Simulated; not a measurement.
Entries from a set of simulations; values are calculated unless marked as measured.

**Lattice dynamics of TlBi (model cell, started as wurtzite)**

Symmetry: P6_3mc, No. 186, hexagonal system. The conventional cell has a = 4.844 Å, b = 4.844 Å, c = 7.922 Å, α = 90.00°, β = 90.00°, γ = 120.00°. Nearest to Tl lie 4 Bi at 2.96 to 2.98 Å. Bi has 4 Tl at 2.96 to 2.98 Å nearest. Farther neighbours are not listed.

- method: DFT PBEsol, scalar-relativistic, plane waves, PAW
- program: unnamed code
- settings of one run: cutoff 420 eV, 12×12×6 k-mesh, 2×2×1 q-mesh, Methfessel-Paxton occupations, smearing width 0.2 eV
- cost: 2 runs, 7.1 min in all on 4 threads of Arm Neoverse V2, shared host (the runs of this entry)
- notes: The structure was built from a prototype and need not be the compound’s stable phase. The program’s warnings: vibrations at or below zero. The q mesh is too sparse to interpolate, so only the solved wavevectors are given. With no gap, or one that is small against the smearing, the frequencies hang on the k mesh and the smearing, most of all near Kohn anomalies. Spin-orbit coupling is left out, which can matter for the heavy elements here. The starting cell was built on a prototype and not taken from a measurement, so the phase need not exist. An optical mode within 15 cm⁻¹ of zero is at the mercy of small errors in the force constants, and even its sign is uncertain. These are harmonic frequencies at zero temperature: anharmonic shifts, linewidths and thermal expansion are left out.
- space group (within 0.01 Å): P6_3mc
- volume per atom: 40.2 Å³
- electronic character: no gap on this mesh
- highest optical mode at the zone centre (no LO-TO term): 111 cm⁻¹
- lowest optical zone-centre mode: 4.7 cm⁻¹
- lowest mode on the q mesh (acoustic modes at Γ apart): -18.6 cm⁻¹
- imaginary modes on the 2×2×1 q mesh: yes

Modes are clearly imaginary (beyond 10i cm⁻¹) at 1 of the 2 irreducible wavevectors, most at q = (0, -0.5, 0) (18.6i cm⁻¹), so this structure is not a minimum of the energy. The optical modes at Γ span 5 to 111 cm⁻¹.

[Hosts, paths, dates, database ids (printed as entryN), source tags and the programs' standing remarks are cut or masked in the printed files.]
